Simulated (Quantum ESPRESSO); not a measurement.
# Be3Al (Pm-3m): zone-centre phonons

Which modes does Be3Al (Pm-3m) have at the zone centre?

Calculated with Quantum ESPRESSO 7.5; DFT PBEsol, scalar-relativistic, plane waves, GBRV ultrasoft pseudopotentials.

The structure was built from a prototype and need not be the compound's stable phase.

## Step 1: Starting point

It takes space group Pm-3m (No. 221, cubic). The conventional cell has a = 3.388 Å, b = 3.388 Å, c = 3.388 Å, α = 90.00°, β = 90.00°, γ = 90.00°. Al has 12 Be at 2.40 Å nearest. Be has 4 Al at 2.40 Å and 8 Be at 2.40 Å nearest. Farther neighbours are not listed.

As a file:

```
Al Be
1.0
     3.38773    0.00000    0.00000
     0.00000    3.38773    0.00000
     0.00000    0.00000    3.38773
Al Be
1 3
Direct
  0.00000 0.00000 0.00000
  0.00000 0.50000 0.50000
  0.50000 0.00000 0.50000
  0.50000 0.50000 0.00000
```

## Step 2: A probe with smearing

Before anything dear is run, a loose run with smearing shows whether this is a metal and how far the cell is from rest.

File probe.in:

```
&CONTROL
  calculation = 'scf'
  prefix      = 'x'
  outdir      = './tmp'
  pseudo_dir  = './pseudo'
  tprnfor     = .true.
  tstress     = .true.
  verbosity   = 'high'
/
&SYSTEM
  ibrav       = 1
  celldm(1)   = 6.40188132
  nat         = 4
  ntyp        = 2
  ecutwfc     = 45.0
  ecutrho     = 270.0
  occupations = 'smearing'
  smearing    = 'gaussian'
  degauss     = 0.01
/
&ELECTRONS
  conv_thr         = 1.0d-07
  mixing_beta      = 0.7
  electron_maxstep = 100
/
ATOMIC_SPECIES
 Al     26.9815  Al.upf
 Be      9.0122  Be.upf
ATOMIC_POSITIONS crystal
 Al     0.000000000   0.000000000   0.000000000
 Be     0.000000000   0.500000000   0.500000000
 Be     0.500000000   0.000000000   0.500000000
 Be     0.500000000   0.500000000   0.000000000
K_POINTS automatic
 6 6 6 0 0 0
```

Run with:

```sh
$ OMP_NUM_THREADS=1 mpirun -n 4 pw.x -nk 4 -in probe.in > probe.out
```

Log:

```text
[banners, grids, parts of the stress and lines that vanish by symmetry left out]
Program PWSCF v.7.5
     bravais-lattice index     =            1
     lattice parameter (alat)  =       6.4019  a.u.
[...]
kinetic-energy cutoff     =      45.0000  Ry
     charge density cutoff     =     270.0000  Ry
     scf convergence threshold =      1.0E-07
[...]
Exchange-correlation= SLA  PW   PSX  PSC
                           (   1   4  10   8   0   0   0)
[...]
48 Sym. Ops., with inversion, found
[...]
(     0          1          0      )
                  (     0          0          1      )
[...]
(  0.0000000  1.0000000  0.0000000 )
                  (  0.0000000  0.0000000  1.0000000 )
[...]
(     0         -1          0      )
                  (     0          0          1      )
[...]
(     1          0          0      )
[...]
( -1.0000000  0.0000000  0.0000000 )
                  (  0.0000000  1.0000000  0.0000000 )
[...]
number of k points=    20  Gaussian smearing, width (Ry)=  0.0100
[...]
End of self-consistent calculation
[...]
the Fermi energy is     8.8246 ev
!    total energy              =     -90.87102309 Ry
[...]
convergence has been achieved in   5 iterations
[...]
atom    1 type  1   force =     0.00000000    0.00000000    0.00000000
     atom    2 type  2   force =     0.00000000    0.00000000    0.00000000
     atom    3 type  2   force =     0.00000000    0.00000000    0.00000000
     atom    4 type  2   force =     0.00000000    0.00000000    0.00000000
[...]
Total force =     0.000000     Total SCF correction =     0.000000
[...]
total   stress  (Ry/bohr**3)                   (kbar)     P=       84.37
[...]
XML data file, charge density, pseudopotentials, collected wavefunctions

   JOB DONE.
```

Wall time 2.1 s (4 MPI ranks of Arm Neoverse V1, shared host).

Read from the output:

| Property | Result |
| --- | --- |
| volume per atom | 9.720 Å³ |
| pressure | 8.437 GPa |
| gap on the k-mesh | 0 eV |

No gap opens on this mesh, so smearing is kept; the start stands at 8.4 GPa.

## Step 3: Relaxing the cell and atoms

The relaxation runs at a cutoff a fifth above that of the response, since stress converges more slowly with the basis than frequencies do. Forces and stress are brought to rest with tight thresholds.

File relax.in:

```
&CONTROL
  calculation   = 'vc-relax'
  prefix        = 'x'
  outdir        = './tmp'
  pseudo_dir    = './pseudo'
  tprnfor       = .true.
  tstress       = .true.
  forc_conv_thr = 2.0d-05
  etot_conv_thr = 1.0d-07
  nstep         = 40
/
&SYSTEM
  ibrav       = 1
  celldm(1)   = 6.40188132
  nat         = 4
  ntyp        = 2
  ecutwfc     = 54
  ecutrho     = 324.0
  occupations = 'smearing'
  smearing    = 'mv'
  degauss     = 0.02
/
&ELECTRONS
  conv_thr         = 1.0d-11
  mixing_beta      = 0.7
  electron_maxstep = 100
/
&IONS
/
&CELL
  press_conv_thr = 0.2
/
ATOMIC_SPECIES
 Al     26.9815  Al.upf
 Be      9.0122  Be.upf
ATOMIC_POSITIONS crystal
 Al     0.000000000   0.000000000   0.000000000
 Be     0.000000000   0.500000000   0.500000000
 Be     0.500000000   0.000000000   0.500000000
 Be     0.500000000   0.500000000   0.000000000
K_POINTS automatic
 12 12 12 0 0 0
```

Run with:

```sh
$ OMP_NUM_THREADS=1 mpirun -n 4 pw.x -nk 4 -in relax.in > relax.out
```

Log:

```text
[banners, grids, parts of the stress and lines that vanish by symmetry left out]
[banner, memory and clock lines left out]
Program PWSCF v.7.5

[...]
kinetic-energy cutoff     =      54.0000  Ry
     charge density cutoff     =     324.0000  Ry
     scf convergence threshold =      1.0E-11
[...]
energy convergence thresh.=      1.0E-07
     force convergence thresh. =      2.0E-05
     press convergence thresh. =      2.0E-01
     Exchange-correlation= SLA  PW   PSX  PSC
                           (   1   4  10   8   0   0   0)
[...]
48 Sym. Ops., with inversion, found
[...]
number of k points=    84  Marzari-Vanderbilt smearing, width (Ry)=  0.0200
[...]
End of self-consistent calculation
[...]
the Fermi energy is     8.7595 ev
!    total energy              =     -90.87399232 Ry
[...]
convergence has been achieved in   8 iterations
[...]
atom    1 type  1   force =     0.00000000    0.00000000    0.00000000
     atom    2 type  2   force =     0.00000000    0.00000000    0.00000000
     atom    3 type  2   force =     0.00000000    0.00000000    0.00000000
     atom    4 type  2   force =     0.00000000    0.00000000    0.00000000
     Total force =     0.000000     Total SCF correction =     0.000000
[...]
total   stress  (Ry/bohr**3)                   (kbar)     P=       82.65
[...]
number of bfgs steps    =   0
[...]
CELL_PARAMETERS (alat=  6.40188132)
[...]
ATOMIC_POSITIONS (crystal)
Al               0.0000000000        0.0000000000        0.0000000000
Be               0.0000000000        0.5000000000        0.5000000000
Be               0.5000000000        0.0000000000        0.5000000000
Be               0.5000000000        0.5000000000        0.0000000000
[...]
New effective cutoffs (rho, wfc):  314.75   52.51
[...]
End of self-consistent calculation
[...]
the Fermi energy is     8.3202 ev
!    total energy              =     -90.87828939 Ry
[...]
convergence has been achieved in   7 iterations
[...]
atom    1 type  1   force =     0.00000000    0.00000000    0.00000000
     atom    2 type  2   force =     0.00000000    0.00000000    0.00000000
     atom    3 type  2   force =     0.00000000    0.00000000    0.00000000
     atom    4 type  2   force =     0.00000000    0.00000000    0.00000000
     Total force =     0.000000     Total SCF correction =     0.000000
[...]
total   stress  (Ry/bohr**3)                   (kbar)     P=       31.63
[...]
number of bfgs steps    =   1
[...]
CELL_PARAMETERS (alat=  6.40188132)
[...]
ATOMIC_POSITIONS (crystal)
[...]
New effective cutoffs (rho, wfc):  309.17   51.58
[...]
End of self-consistent calculation
[...]
the Fermi energy is     8.0458 ev
!    total energy              =     -90.87913766 Ry
[...]
convergence has been achieved in   8 iterations
[...]
atom    1 type  1   force =     0.00000000    0.00000000    0.00000000
     atom    2 type  2   force =     0.00000000    0.00000000    0.00000000
     atom    3 type  2   force =     0.00000000    0.00000000    0.00000000
     atom    4 type  2   force =     0.00000000    0.00000000    0.00000000
     Total force =     0.000000     Total SCF correction =     0.000000
[...]
total   stress  (Ry/bohr**3)                   (kbar)     P=        2.48
[...]
number of bfgs steps    =   2
[...]
CELL_PARAMETERS (alat=  6.40188132)
[...]
ATOMIC_POSITIONS (crystal)
[...]
New effective cutoffs (rho, wfc):  308.69   51.50
[...]
End of self-consistent calculation
[...]
the Fermi energy is     8.0224 ev
!    total energy              =     -90.87914332 Ry
[...]
convergence has been achieved in   6 iterations
[...]
atom    1 type  1   force =     0.00000000    0.00000000    0.00000000
     atom    2 type  2   force =     0.00000000    0.00000000    0.00000000
     atom    3 type  2   force =     0.00000000    0.00000000    0.00000000
     atom    4 type  2   force =     0.00000000    0.00000000    0.00000000
     Total force =     0.000000     Total SCF correction =     0.000000
[...]
total   stress  (Ry/bohr**3)                   (kbar)     P=        0.09
[...]
number of bfgs steps    =   3
[...]
small trust_radius: resetting bfgs history
[...]
CELL_PARAMETERS (alat=  6.40188132)
[...]
ATOMIC_POSITIONS (crystal)
[...]
New effective cutoffs (rho, wfc):  308.68   51.50
[...]
End of self-consistent calculation
[...]
the Fermi energy is     8.0219 ev
!    total energy              =     -90.87914333 Ry
[...]
convergence has been achieved in   4 iterations
[...]
atom    1 type  1   force =     0.00000000    0.00000000    0.00000000
     atom    2 type  2   force =     0.00000000    0.00000000    0.00000000
     atom    3 type  2   force =     0.00000000    0.00000000    0.00000000
     atom    4 type  2   force =     0.00000000    0.00000000    0.00000000
     Total force =     0.000000     Total SCF correction =     0.000000
[...]
total   stress  (Ry/bohr**3)                   (kbar)     P=        0.04
[...]
bfgs converged in   5 scf cycles and   4 bfgs steps
[...]
End of BFGS Geometry Optimization
     Final enthalpy           =     -90.8791433255 Ry
     File ./tmp/x.bfgs deleted, as requested
[...]
CELL_PARAMETERS (alat=  6.40188132)
[...]
ATOMIC_POSITIONS (crystal)
[...]
Be               0.5000000000        0.0000000000        0.5000000000
Be               0.5000000000        0.5000000000        0.0000000000
[...]
Final scf calculation at the relaxed structure.
[...]
kinetic-energy cutoff     =      54.0000  Ry
     charge density cutoff     =     324.0000  Ry
     scf convergence threshold =      1.0E-13
[...]
press convergence thresh. =      2.0E-01
     Exchange-correlation= SLA  PW   PSX  PSC
                           (   1   4  10   8   0   0   0)
[...]
48 Sym. Ops., with inversion, found
[...]
number of k points=    84  Marzari-Vanderbilt smearing, width (Ry)=  0.0200
[...]
c_bands:  1 eigenvalues not converged
     c_bands:  1 eigenvalues not converged
     c_bands:  1 eigenvalues not converged
     c_bands:  1 eigenvalues not converged
[...]
End of self-consistent calculation
[...]
the Fermi energy is     8.0219 ev
!    total energy              =     -90.87914476 Ry
[...]
convergence has been achieved in   9 iterations
[...]
atom    1 type  1   force =     0.00000000    0.00000000    0.00000000
     atom    2 type  2   force =     0.00000000    0.00000000    0.00000000
     atom    3 type  2   force =     0.00000000    0.00000000    0.00000000
     atom    4 type  2   force =     0.00000000    0.00000000    0.00000000
     Total force =     0.000000     Total SCF correction =     0.000000
[...]
total   stress  (Ry/bohr**3)                   (kbar)     P=        0.04
[...]
XML data file, charge density, pseudopotentials, collected wavefunctions
```

Elapsed: 33 s, on 4 MPI ranks; 2.2 min of CPU time.

Relaxation path:

```tsv
step	energy less that of the first step (eV)	largest force (eV/Å)	pressure (GPa)	volume (Å³)
1	0.0000	0.0000	8.27	38.88
2	-0.0585	0.0000	3.16	40.54
3	-0.0700	0.0000	0.25	41.64
4	-0.0701	0.0000	0.01	41.74
5	-0.0701	0.0000	0.00	41.74
6	-0.0701	0.0000	0.00	41.74
```

```tsv
conventional cell, symmetrised	before	after	change
a (Å)	3.388	3.469	+2.4 %
b (Å)	3.388	3.469	+2.4 %
c (Å)	3.388	3.469	+2.4 %
volume (Å³/atom)	9.72	10.44	+7.4 %
```

The relaxed structure:

```
CELL_PARAMETERS angstrom
3.46892 0.00000 0.00000
0.00000 3.46892 0.00000
0.00000 0.00000 3.46892
ATOMIC_POSITIONS crystal
Al 0.00000 0.00000 0.00000
Be 0.00000 0.50000 0.50000
Be 0.50000 0.00000 0.50000
Be 0.50000 0.50000 0.00000
```

The last row of the table of steps is pw.x's closing run on a basis chosen anew for the final cell, so its energy can jump.

Numbers from this step:

* volume per atom: 10.44 Å³
* pressure: 0.004 GPa

The volume changes by +7.4 % from the cell with which this run began.

## Step 4: Self-consistent run for the response

Perturbation theory inherits every error of the wavefunctions, so the threshold is set near the limit of the arithmetic. Smearing stays on, as the first look found no gap above 0.3 eV.

File scf.in:

```
&CONTROL
  calculation = 'scf'
  prefix      = 'x'
  outdir      = './tmp'
  pseudo_dir  = './pseudo'
  tprnfor     = .true.
  tstress     = .true.
/
&SYSTEM
  ibrav       = 1
  celldm(1)   = 6.55530252
  nat         = 4
  ntyp        = 2
  ecutwfc     = 45.0
  ecutrho     = 270.0
  occupations = 'smearing'
  smearing    = 'mv'
  degauss     = 0.02
/
&ELECTRONS
  conv_thr         = 1.0d-12
  mixing_beta      = 0.7
  electron_maxstep = 100
/
ATOMIC_SPECIES
 Al     26.9815  Al.upf
 Be      9.0122  Be.upf
ATOMIC_POSITIONS crystal
 Al     0.000000000   0.000000000   0.000000000
 Be     0.000000000   0.500000000   0.500000000
 Be     0.500000000   0.000000000   0.500000000
 Be     0.500000000   0.500000000   0.000000000
K_POINTS automatic
 12 12 12 0 0 0
```

Run with:

```sh
$ OMP_NUM_THREADS=1 mpirun -n 4 pw.x -nk 4 -in scf.in > scf.out
```

Log:

```text
[banners, grids, parts of the stress and lines that vanish by symmetry left out]
[banner, memory and clock lines left out]
Program PWSCF v.7.5

[...]
kinetic-energy cutoff     =      45.0000  Ry
     charge density cutoff     =     270.0000  Ry
     scf convergence threshold =      1.0E-12
[...]
Exchange-correlation= SLA  PW   PSX  PSC
                           (   1   4  10   8   0   0   0)
[...]
48 Sym. Ops., with inversion, found
[...]
number of k points=    84  Marzari-Vanderbilt smearing, width (Ry)=  0.0200
[...]
c_bands:  1 eigenvalues not converged
[...]
End of self-consistent calculation
[...]
the Fermi energy is     8.0219 ev
!    total energy              =     -90.87910030 Ry
[...]
convergence has been achieved in   8 iterations
[...]
atom    1 type  1   force =     0.00000000    0.00000000    0.00000000
     atom    2 type  2   force =     0.00000000    0.00000000    0.00000000
     atom    3 type  2   force =     0.00000000    0.00000000    0.00000000
     atom    4 type  2   force =     0.00000000    0.00000000    0.00000000
     Total force =     0.000000     Total SCF correction =     0.000000
[...]
total   stress  (Ry/bohr**3)                   (kbar)     P=       -0.18
[...]
XML data file, charge density, pseudopotentials, collected wavefunctions
```

Elapsed: 6.7 s, on 4 MPI ranks.

Read from the output:

| Item | Value |
| --- | --- |
| pressure | -0.018 GPa |

The cell stands at -0.018 GPa, close enough for phonons.

(Continued in part 2 of 3.)

[Host names and launcher messages were left out of these logs when they were recorded.]

[Logs are printed without paths, hosts, clocks, repeated set-up lines and the standing remarks that a program may print on its own settings, such as how far it seeks lower states.]

[Hosts, paths, dates, database ids (printed as entryN), source tags and the programs' standing remarks are cut or masked in the printed files.]
